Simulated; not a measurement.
Entries from a set of simulations; values are calculated unless marked as measured.

```xyz
5
Lattice="-2.002 2.002 4.307 2.002 -2.002 4.307 2.002 2.002 -4.307" Properties=species:S:1:pos:R:3 pbc="T T T" subject="BiB2Pt2, from a guessed structure to a relaxed one" method="DFT, PBEsol, plane-wave PAW, files of the set soft_1, scalar-relativistic, no spin, cell and ions relaxed at zero pressure; PAW set soft_1" program="unnamed code" settings="cutoff 420 eV, 10×10×10 k-mesh, Fermi-Dirac occupations, smearing width 0.05 eV, PAW set soft 1" cost="1 run, 37 s in all on 4 threads of Arm Neoverse V1, shared host (the runs of this entry)" notes="Spin-orbit coupling is left out, which can matter for elements this heavy. The runs have no spin, and magnetism wasn’t tested." space_group_relaxed="I4/mmm" conventional_cell="a = 4.005, b = 4.005, c = 8.614 Å; α = 90.0°, β = 90.0°, γ = 90.0°" volume_per_atom="13.81 Å³ (guess 13.93)"
Bi    0.000    0.000    0.000
Pt    2.002    0.000    2.153
Pt    0.000    2.002    2.153
B     0.000    0.000    5.197
B     0.000    0.000    3.417
```

[Logs are printed without paths, hosts, clocks, repeated set-up lines and the standing remarks that a program may print on its own settings, such as how far it seeks lower states.]

[Hosts, paths, dates, database ids (printed as entryN), source tags and the programs' standing remarks are cut or masked in the printed files.]
